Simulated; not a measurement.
## W(100) with 4 thermally displaced layers, 2x2: scattering by thermal displacements

Wanted: the phonon-limited resistivity of W at 180 K by the Landauer route.

Method: plane-wave DFT, PBE, PAW files; ballistic transport by layer matching (Landauer), zero bias; PAW set soft_1.

### 1. Set-up

The cell holds 56 atoms: 56 W. Cell: a = 6.330 Å, b = 6.330 Å, c = 22.154 Å, α = 90.0°, β = 90.0°, γ = 90.0°. It derives from W. Regions: lead, 40 atoms (40 W); scattering region, 16 atoms (16 W). The structure is stacked along c, and the current runs across the ab planes.

### 2. With 4 displaced layers

Each atom of 4 layers is moved at random, by amounts drawn from a normal law 0.0317 Å wide in each direction from the Debye model (400 K) at 180 K. The layers about the cell's end stay perfect and serve as the lead. Disorder leaves little or no symmetry, which makes such runs dear. Energies from -0.05 to 0.05 eV in steps of 0.05 eV are too few for the program's thermal sum, so it prints no conductance; for a metal the transmission near the Fermi level serves, at a fraction of the cost.

File input.yaml:

```yaml
crystal:
  lattice:
    - [6.3296, 0.0, 0.0]
    - [0.0, 6.3296, 0.0]
    - [0.0, 0.0, 22.1536]
  atoms:
    - { symbol: W, position: [0.0, 0.0, 0.0357142857] }
    - { symbol: W, position: [0.0, 0.5, 0.0357142857] }
    - { symbol: W, position: [0.5, 0.0, 0.0357142857] }
    - { symbol: W, position: [0.5, 0.5, 0.0357142857] }
    - { symbol: W, position: [0.25, 0.25, 0.1071428571] }
    - { symbol: W, position: [0.25, 0.75, 0.1071428571] }
    - { symbol: W, position: [0.75, 0.25, 0.1071428571] }
    - { symbol: W, position: [0.75, 0.75, 0.1071428571] }
    - { symbol: W, position: [0.0, 0.0, 0.1785714286] }
    - { symbol: W, position: [0.0, 0.5, 0.1785714286] }
    - { symbol: W, position: [0.5, 0.0, 0.1785714286] }
    - { symbol: W, position: [0.5, 0.5, 0.1785714286] }
    - { symbol: W, position: [0.25, 0.25, 0.25] }
    - { symbol: W, position: [0.25, 0.75, 0.25] }
    - { symbol: W, position: [0.75, 0.25, 0.25] }
    - { symbol: W, position: [0.75, 0.75, 0.25] }
    - { symbol: W, position: [0.0, 0.0, 0.3214285714] }
    - { symbol: W, position: [0.0, 0.5, 0.3214285714] }
    - { symbol: W, position: [0.5, 0.0, 0.3214285714] }
    - { symbol: W, position: [0.5, 0.5, 0.3214285714] }
    - { symbol: W, position: [0.2501714354, 0.2568174906, 0.3946115703] }
    - { symbol: W, position: [0.2474414267, 0.748506043, 0.3921016588] }
    - { symbol: W, position: [0.7528564891, 0.2497189046, 0.3939270654] }
    - { symbol: W, position: [0.7407378987, 0.7578543489, 0.3927190026] }
    - { symbol: W, position: [0.0034112757, 0.9993152849, 0.4637426511] }
    - { symbol: W, position: [0.0023219378, 0.5041339389, 0.4639955878] }
    - { symbol: W, position: [0.499233962, 0.0034379498, 0.463038941] }
    - { symbol: W, position: [0.4924071969, 0.5019803567, 0.4633251208] }
    - { symbol: W, position: [0.2403718127, 0.2459185047, 0.5350444467] }
    - { symbol: W, position: [0.2440175316, 0.7425170973, 0.5357667698] }
    - { symbol: W, position: [0.7544986207, 0.2488311244, 0.5346490756] }
    - { symbol: W, position: [0.7519302787, 0.7535960708, 0.535284517] }
    - { symbol: W, position: [0.0027308508, 0.0052287602, 0.6068463896] }
    - { symbol: W, position: [0.9959212027, 0.5017430476, 0.6074974693] }
    - { symbol: W, position: [0.5055092181, 0.9935593799, 0.6061950888] }
    - { symbol: W, position: [0.4957976056, 0.4913060112, 0.6073239761] }
    - { symbol: W, position: [0.25, 0.25, 0.6785714286] }
    - { symbol: W, position: [0.25, 0.75, 0.6785714286] }
    - { symbol: W, position: [0.75, 0.25, 0.6785714286] }
    - { symbol: W, position: [0.75, 0.75, 0.6785714286] }
    - { symbol: W, position: [0.0, 0.0, 0.75] }
    - { symbol: W, position: [0.0, 0.5, 0.75] }
    - { symbol: W, position: [0.5, 0.0, 0.75] }
    - { symbol: W, position: [0.5, 0.5, 0.75] }
    - { symbol: W, position: [0.25, 0.25, 0.8214285714] }
    - { symbol: W, position: [0.25, 0.75, 0.8214285714] }
    - { symbol: W, position: [0.75, 0.25, 0.8214285714] }
    - { symbol: W, position: [0.75, 0.75, 0.8214285714] }
    - { symbol: W, position: [0.0, 0.0, 0.8928571429] }
    - { symbol: W, position: [0.0, 0.5, 0.8928571429] }
    - { symbol: W, position: [0.5, 0.0, 0.8928571429] }
    - { symbol: W, position: [0.5, 0.5, 0.8928571429] }
    - { symbol: W, position: [0.25, 0.25, 0.9642857143] }
    - { symbol: W, position: [0.25, 0.75, 0.9642857143] }
    - { symbol: W, position: [0.75, 0.25, 0.9642857143] }
    - { symbol: W, position: [0.75, 0.75, 0.9642857143] }
kpoints:
  mp_grid: { grid: [4, 4, 1] }
hamiltonian:
  xc: pbe
  pseudopotentials: { kind: paw, paw: { folder: soft_1 } }
scf:
  occupations: { method: fermi_dirac, width: 0.1 }
output:
  transmission: { leads: [[0, 4]], kmesh: [8, 8], e_range: [-0.05, 0.05], de: 0.05 }
  write_potential: true
  write_density: true
  volumetric_format: npy
```

Run with:

```console
> dft run input.yaml --threads 4 --pin off --max-ram 15360MiB --backend cpu --events-out ev --progress --plain --runs-dir out
```

Numbers of over 12 decimals in the logs are rounded to 6 here.

Log:

```text
Engine: dft, x86_64-unknown-linux-gnu
Pseudopotentials: kind: paw
Pseudopotential: W, paw, valence charge 14, recommended cutoff 420 eV (normal), soft_1/W.paw
Functional definition: PBE
  parameter kappa = 0.804
  parameter beta = 0.066725
  exchange = pbe_x(kappa = kappa, mu = beta*pi^2/3)
  correlation = pbe_c(beta = beta)
Crystal: 56 atoms, lattice volume = 887.558 Å³
Basis set: ecut = 420 eV, 17351 PW (Γ)
Bands: 471, of which v1, the nominal top of the filled ones, is band 392 counted from 1 (391 counted from 0)
Symmetry: 1 space group operations
Space group: P1 (ITA 1), of the structure as read, at distance tolerance 9.6e-5 Å
k-points: 10 of 16 (time reversal used)
Non-local potential: W, projectors of the file, l = 0: 3, l = 1: 2, l = 2: 2, l = 3: 1
PAW form: soft (Blöchl's): semilocal exchange-correlation on the pseudo side does not see the compensation charge
PAW one-centre angular grid: W, 590 points (default); XC on 64 Gauss nodes
Initial density: superposition of atomic densities (chi_scale 0.1, normalization cell)
Initial wavefunctions: pseudopotential atomic-orbital guess
Functional: x = pbe(κ = 0.804, μ = 0.219515), c = pbe(β = 0.066725)
SCF iter   1: F=—  HF=-581622.074354 eV  |F-HF|=—  |Δ(HF+E_count)|=         —  Δρ=6.31e-2  dr2=3.05e1  ethr=3.10e-3  ⟨swp⟩=5.2  Hψ=16850  notcnv=0
preconditioner: auto → Kerker (q_TF=auto, 2.672 Å⁻¹)  [metal: Δε(μ)=0.027 eV  Ē_g=5.404 eV  σ=0.100 eV  W_gap=0.07  n_scr=294 (ndim 8)  ℏωp=22.8 eV  f_vac=0.000  D(μ)=25.76/eV (n_scr^D=204)]
SCF iter   2: F=—  HF=-581614.901313 eV  |F-HF|=—  |Δ(HF+E_count)|=    7.17e0  Δρ=3.77e-2  dr2=1.05e1  ethr=3.10e-3  ⟨swp⟩=2.0  Hψ=6034  notcnv=0  defer=9
SCF iter   3: F=—  HF=-581611.297039 eV  |F-HF|=—  |Δ(HF+E_count)|=    3.60e0  Δρ=2.96e-3  dr2=3.17e-2  ethr=1.34e-3  ⟨swp⟩=2.0  Hψ=8556  notcnv=0  defer=9
SCF iter   4: F=—  HF=-581611.313908 eV  |F-HF|=—  |Δ(HF+E_count)|=   1.69e-2  Δρ=3.06e-4  dr2=4.21e-4  ethr=4.04e-6  ⟨swp⟩=2.5  Hψ=8925  notcnv=0
SCF iter   5: F=—  HF=-581611.314069 eV  |F-HF|=—  |Δ(HF+E_count)|=   1.60e-4  Δρ=4.69e-5  dr2=2.95e-5  ethr=5.37e-8  ⟨swp⟩=2.4  Hψ=7858  notcnv=0
SCF iter   6: F=—  HF=-581611.313373 eV  |F-HF|=—  |Δ(HF+E_count)|=   6.96e-4  Δρ=6.76e-6  dr2=2.70e-6  ethr=3.77e-9  ⟨swp⟩=2.5  Hψ=6318  notcnv=0
SCF iter   7: F=—  HF=-581611.313373 eV  |F-HF|=—  |Δ(HF+E_count)|=   1.22e-7  Δρ=1.49e-6  dr2=1.08e-7  ethr=3.44e-10  ⟨swp⟩=1.0  Hψ=4710  notcnv=0
SCF iter   8: F=-581611.313373 eV  HF=-581611.313373 eV  |F-HF|=3.61e-9  |Δ(HF+E_count)|=   3.38e-9  Δρ=3.12e-7  dr2=3.87e-9  ethr=1.28e-11  ⟨swp⟩=6.7  Hψ=8907  notcnv=0
SCF 1 converged in 8 iterations: F = -581611.313373 eV  dr2 = 3.87e-9
  greatest PAW one-centre occupation: 0.999 electrons in one spin orbital (limit 2), on the W atom at site 24 (counted from 0), in its partial waves of l = 0
transmission: 99 of 952 steps passed
transmission: 192 of 952 steps passed
[...]
transmission: 952 of 952 steps passed
SCF converged after 8 iterations
Free energy (F): -581611.313373 eV
Harris-Foulkes:  -581611.313373 eV  (|F-HF|=3.61e-9)
Internal energy: -581610.332889 eV  (E = F + TS)
E sigma→0 (E₀):  -581610.823131 eV
Entropy (-TS):   -0.980484 eV (-17.509 meV/atom)
Fermi energy:    22.483844 eV
--- Per-component energies (eV) ---
  E_band       = -4714.404123
  E_kinetic    = 23622.071527
  E_local      = -30331.324047  (includes V_loc(G=0)·N_el)
  E_nonlocal   = -1426.822349
  E_hartree    = 12742.605243
  E_xc         = -14996.532464
  E_vxc        = -12961.964143  (∫ρ·V_xc dr)
  E_paw        = -480360.820824  (= ΣΔE_a)
  E_vpaw       = -9101.581533  (= ΣTr[D̂ρ^β])
  E_aug_tail   = 0.008259  (compensation charges beyond the density's cutoff)
  E_ewald      = -90859.518234
  E_smearing   = -0.980484  (= −TS)
  E_closure    = 0.000000  (closes the sum)
  Σ components = -581611.313373   (vs F -581611.313373, Δ=0.00e0)
--- Band table (eV; the first three rows and the last of 10) ---
  k-point 0: bands = [... 388 lower, 22.4019, 22.4035, 22.4052, 22.4110, 22.5498, 22.5851, 22.5868, 22.5916, ... 75 higher]
  k-point 1: bands = [... 388 lower, 22.1743, 22.1828, 22.3802, 22.3894, 22.4622, 22.4670, 22.5716, 22.5797, ... 75 higher]
  k-point 2: bands = [... 388 lower, 22.4390, 22.4538, 22.4585, 22.4671, 22.7313, 22.7349, 22.8673, 22.8791, ... 75 higher]
  k-point 9: bands = [... 388 lower, 21.6966, 21.7152, 21.7530, 21.7725, 22.5192, 22.5326, 22.5547, 22.5675, ... 75 higher]
--- Transmission ---
  basis      : 349 plane waves across, 28 finite elements along
  points     : 34, standing for a mesh of 8 x 8
  energies   : 3 from -0.050000 to 0.050000 eV about the Fermi level, 0.050000 eV apart; the leads are filled to 0.000000 eV, and channels, transmission and decay are at 0.000000 eV
  crystal 0  : W4, at the sites [0, 4], period 1.5824 Å, over 15.82 Å; its Hamiltonian steps by up to 1.0 meV
    offset         : up to 0.0000 Å between an atom of the period and one for which it stands
    channels       : 5.656250e0 a spin
    conductance    : none, the energies end too early or step too widely for 300 K: set another output.transmission.e_range or a lower de, or, where they end at an eighth of basis.ecutwfc, a higher one
    slowest decay  : 0.0291 /Å at (0.5000, 0.5000)
  junction   : crystal 0 to crystal 0, 0.70 to 21.27 Å
    transmission   : 5.429210e0 a spin
    conductance    : none, the energies end too early or step too widely for 300 K: set another output.transmission.e_range or a lower de, or, where they end at an eighth of basis.ecutwfc, a higher one
```

It took 8.7 min on 4 threads of AMD EPYC 9R14 (Zen 4), shared host; peak memory 7.9 GiB; 28 min of CPU time.

In the SCF lines HF is the Harris–Foulkes energy and dr2 the Hartree energy of the density residual, in eV; the loop may stop once dr2 is under the threshold and the program's other checks hold. Hψ counts applications of the Hamiltonian.

Numbers from this step:

```yaml
free_energy: -581611.3134 eV
energy_at_zero_smearing: -581610.8231 eV
fermi_energy: 22.48 eV
cell_area: 40.06 Å²
transmission_per_spin_nearest_the_fermi_level: 5.429
open_channels_per_spin_nearest_the_fermi_level: 5.656
step_of_the_lead_s_potential: 1 meV
```

Per spin. The transmission, zone mean by energy, zero at the Fermi level:

```
energy (eV)  transmission, zone mean
    -0.0500                     5.06
     0.0000                     5.43
     0.0500                     5.35
```

Per spin. Table of open channels, zone mean, lead by energy, zero at the Fermi level:

```
energy (eV)  open channels, zone mean, lead
    -0.0500                            5.28
     0.0000                            5.66
     0.0500                            5.53
```

Transmission over k1 and k2. At 0.0000 eV from the Fermi level.

Ten even steps from '0' (0.0) to '9' (13.8):
```
10224220
12146412
22489842
54699964
22489842
12146412
10224220
01125211
```
Columns: k1 (b1) from -0.5 to 0.375; rows upwards: k2 (b2) from -0.5 to 0.375.

Open channels over k1 and k2. At 0.0000 eV from the Fermi level.

Ten even steps from '0' (0.0) to '9' (14.0):
```
10225220
12157512
22599952
55799975
22599952
12157512
10225220
01125211
```
Columns: k1 (b1) from -0.5 to 0.375; rows upwards: k2 (b2) from -0.5 to 0.375.

Over the solved energies the transmission per spin lies between 5.06 and 5.43, out of 5.49 channels of the lead on average (up to 5.66).

### 3. With 8 displaced layers

Each atom of 8 layers is moved at random, by amounts drawn from a normal law 0.0317 Å wide in each direction from the Debye model (400 K) at 180 K. A fresh draw is used; the growth of the resistance with length is what counts.

System of this step: W(100) with 8 thermally displaced layers, 2x2. The cell holds 72 atoms: 72 W. Its edges and angles: a = 6.330 Å, b = 6.330 Å, c = 28.483 Å, α = 90.0°, β = 90.0°, γ = 90.0°. It derives from W. Regions: lead, 40 atoms (40 W); scattering region, 32 atoms (32 W). The structure is stacked along c, and the current runs across the ab planes.

File input.yaml:

```yaml
crystal:
  lattice:
    - [6.3296, 0.0, 0.0]
    - [0.0, 6.3296, 0.0]
    - [0.0, 0.0, 28.4832]
  atoms:
    - { symbol: W, position: [0.0, 0.0, 0.0277777778] }
    - { symbol: W, position: [0.0, 0.5, 0.0277777778] }
    - { symbol: W, position: [0.5, 0.0, 0.0277777778] }
    - { symbol: W, position: [0.5, 0.5, 0.0277777778] }
    - { symbol: W, position: [0.25, 0.25, 0.0833333333] }
    - { symbol: W, position: [0.25, 0.75, 0.0833333333] }
    - { symbol: W, position: [0.75, 0.25, 0.0833333333] }
    - { symbol: W, position: [0.75, 0.75, 0.0833333333] }
    - { symbol: W, position: [0.0, 0.0, 0.1388888889] }
    - { symbol: W, position: [0.0, 0.5, 0.1388888889] }
    - { symbol: W, position: [0.5, 0.0, 0.1388888889] }
    - { symbol: W, position: [0.5, 0.5, 0.1388888889] }
    - { symbol: W, position: [0.25, 0.25, 0.1944444444] }
    - { symbol: W, position: [0.25, 0.75, 0.1944444444] }
    - { symbol: W, position: [0.75, 0.25, 0.1944444444] }
    - { symbol: W, position: [0.75, 0.75, 0.1944444444] }
    - { symbol: W, position: [0.0, 0.0, 0.25] }
    - { symbol: W, position: [0.0, 0.5, 0.25] }
    - { symbol: W, position: [0.5, 0.0, 0.25] }
    - { symbol: W, position: [0.5, 0.5, 0.25] }
    - { symbol: W, position: [0.2526463003, 0.2462958608, 0.3070994101] }
    - { symbol: W, position: [0.2541209572, 0.7531455348, 0.3060031279] }
    - { symbol: W, position: [0.7547915279, 0.2433217308, 0.3062395812] }
    - { symbol: W, position: [0.7530221973, 0.7411370277, 0.3059422081] }
    - { symbol: W, position: [0.9987444396, 0.0039183918, 0.3606219186] }
    - { symbol: W, position: [0.9999085441, 0.501718986, 0.3601348015] }
    - { symbol: W, position: [0.5030012388, 0.9994737365, 0.3616598234] }
    - { symbol: W, position: [0.4973836156, 0.505445988, 0.3617854126] }
    - { symbol: W, position: [0.2491074197, 0.2531685014, 0.4180702555] }
    - { symbol: W, position: [0.2589805805, 0.7421104162, 0.4176506308] }
    - { symbol: W, position: [0.7523317565, 0.2495294016, 0.4155450649] }
    - { symbol: W, position: [0.7563032815, 0.7436739088, 0.4172983436] }
    - { symbol: W, position: [0.0065272946, 0.9919795918, 0.4718851641] }
    - { symbol: W, position: [0.9934358599, 0.5012236364, 0.4739095025] }
    - { symbol: W, position: [0.5101456879, 0.991084905, 0.4715816279] }
    - { symbol: W, position: [0.5035274284, 0.5079186451, 0.472691525] }
    - { symbol: W, position: [0.2462589495, 0.2514897554, 0.5277592611] }
    - { symbol: W, position: [0.2489784865, 0.7463175151, 0.5282092533] }
    - { symbol: W, position: [0.7515436442, 0.249533797, 0.5275307784] }
    - { symbol: W, position: [0.7435576963, 0.7475624166, 0.5291219749] }
    - { symbol: W, position: [0.9990445806, 0.9927816579, 0.5848201373] }
    - { symbol: W, position: [0.0026586402, 0.5105695088, 0.5834029829] }
    - { symbol: W, position: [0.4976867139, 0.9927418114, 0.5848083221] }
    - { symbol: W, position: [0.5128829949, 0.4958840034, 0.5826123639] }
    - { symbol: W, position: [0.2529891663, 0.2458368211, 0.6385874393] }
    - { symbol: W, position: [0.2482459867, 0.7509624418, 0.6401087092] }
    - { symbol: W, position: [0.7501106423, 0.2546072236, 0.6384210588] }
    - { symbol: W, position: [0.7516435135, 0.7392793828, 0.6372733917] }
    - { symbol: W, position: [0.0039905439, 0.997041114, 0.6950905717] }
    - { symbol: W, position: [0.002719201, 0.5066296305, 0.6953489982] }
    - { symbol: W, position: [0.5050989826, 0.9994401032, 0.6936664319] }
    - { symbol: W, position: [0.4963321168, 0.4975530495, 0.6931856161] }
    - { symbol: W, position: [0.25, 0.25, 0.75] }
    - { symbol: W, position: [0.25, 0.75, 0.75] }
    - { symbol: W, position: [0.75, 0.25, 0.75] }
    - { symbol: W, position: [0.75, 0.75, 0.75] }
    - { symbol: W, position: [0.0, 0.0, 0.8055555556] }
    - { symbol: W, position: [0.0, 0.5, 0.8055555556] }
    - { symbol: W, position: [0.5, 0.0, 0.8055555556] }
    - { symbol: W, position: [0.5, 0.5, 0.8055555556] }
    - { symbol: W, position: [0.25, 0.25, 0.8611111111] }
    - { symbol: W, position: [0.25, 0.75, 0.8611111111] }
    - { symbol: W, position: [0.75, 0.25, 0.8611111111] }
    - { symbol: W, position: [0.75, 0.75, 0.8611111111] }
    - { symbol: W, position: [0.0, 0.0, 0.9166666667] }
    - { symbol: W, position: [0.0, 0.5, 0.9166666667] }
    - { symbol: W, position: [0.5, 0.0, 0.9166666667] }
    - { symbol: W, position: [0.5, 0.5, 0.9166666667] }
    - { symbol: W, position: [0.25, 0.25, 0.9722222222] }
    - { symbol: W, position: [0.25, 0.75, 0.9722222222] }
    - { symbol: W, position: [0.75, 0.25, 0.9722222222] }
    - { symbol: W, position: [0.75, 0.75, 0.9722222222] }
kpoints:
  mp_grid: { grid: [4, 4, 1] }
hamiltonian:
  xc: pbe
  pseudopotentials: { kind: paw, paw: { folder: soft_1 } }
scf:
  occupations: { method: fermi_dirac, width: 0.1 }
output:
  transmission: { leads: [[0, 4]], kmesh: [8, 8], e_range: [-0.05, 0.05], de: 0.05 }
  write_potential: true
  write_density: true
  volumetric_format: npy
```

Log:

```text
[...]
Crystal: 72 atoms, lattice volume = 1141.146 Å³
Basis set: ecut = 420 eV, 22299 PW (Γ)
Bands: 605, of which v1, the nominal top of the filled ones, is band 504 counted from 1 (503 counted from 0)
Symmetry: 1 space group operations
[...]
k-points: 10 of 16 (time reversal used)
[...]
SCF iter   1: F=—  HF=-747799.329886 eV  |F-HF|=—  |Δ(HF+E_count)|=         —  Δρ=6.30e-2  dr2=3.94e1  ethr=3.10e-3  ⟨swp⟩=5.2  Hψ=21875  notcnv=0
[...]
SCF iter   8: F=-747785.601897 eV  HF=-747785.601897 eV  |F-HF|=7.10e-9  |Δ(HF+E_count)|=   8.15e-9  Δρ=5.22e-7  dr2=8.89e-9  ethr=9.92e-12  ⟨swp⟩=6.9  Hψ=11227  notcnv=0
SCF 1 converged in 8 iterations: F = -747785.601897 eV  dr2 = 8.89e-9
[...]
transmission: 123 of 1224 steps passed
transmission: 249 of 1224 steps passed
[...]
transmission: 1224 of 1224 steps passed
SCF converged after 8 iterations
Free energy (F): -747785.601897 eV
[...]
Internal energy: -747784.359977 eV  (E = F + TS)
E sigma→0 (E₀):  -747784.980937 eV
Entropy (-TS):   -1.241920 eV (-17.249 meV/atom)
Fermi energy:    22.427633 eV
[...]
--- Band table (eV; the first three rows and the last of 10) ---
  k-point 0: bands = [... 500 lower, 22.3332, 22.3557, 22.3666, 22.3888, 22.3985, 22.4124, 22.4186, 22.4408, ... 97 higher]
  k-point 1: bands = [... 500 lower, 22.3144, 22.3355, 22.3390, 22.3448, 22.3796, 22.3891, 22.4566, 22.4668, ... 97 higher]
  k-point 2: bands = [... 500 lower, 22.4298, 22.4608, 22.5169, 22.5186, 22.5567, 22.5841, 22.6103, 22.6402, ... 97 higher]
  k-point 9: bands = [... 500 lower, 21.7203, 21.7286, 21.7544, 21.7573, 22.4936, 22.5201, 22.5595, 22.5804, ... 97 higher]
--- Transmission ---
  basis      : 349 plane waves across, 36 finite elements along
  points     : 34, standing for a mesh of 8 x 8
[...]
channels       : 5.218750e0 a spin
[...]
slowest decay  : 0.0387 /Å at (0.5000, 0.5000)
  junction   : crystal 0 to crystal 0, 0.70 to 27.60 Å
    transmission   : 4.555914e0 a spin
[...]
```

Run time: 12 min. Hardware: 4 threads; peak memory 8.2 GiB; 40 min of CPU time.

This step gave:

```
free energy                                    : -747785.6019 eV
energy at zero smearing                        : -747784.9809 eV
Fermi energy                                   : 22.43 eV
transmission per spin nearest the Fermi level  : 4.556
open channels per spin nearest the Fermi level : 5.219
step of the lead's potential                   : 2.5 meV
```

Per spin. The transmission, zone mean by energy, zero at the Fermi level:

```
energy (eV)  transmission, zone mean
    -0.0500                     4.37
     0.0000                     4.56
     0.0500                     5.02
```

Over the solved energies the transmission per spin lies between 4.37 and 5.02, out of 5.18 channels of the lead on average (up to 5.66).

(Continued in part 2 of 2.)

[Logs are printed without paths, hosts, clocks, repeated set-up lines and the standing remarks that a program may print on its own settings, such as how far it seeks lower states.]

[Hosts, paths, dates, database ids (printed as entryN), source tags and the programs' standing remarks are cut or masked in the printed files.]
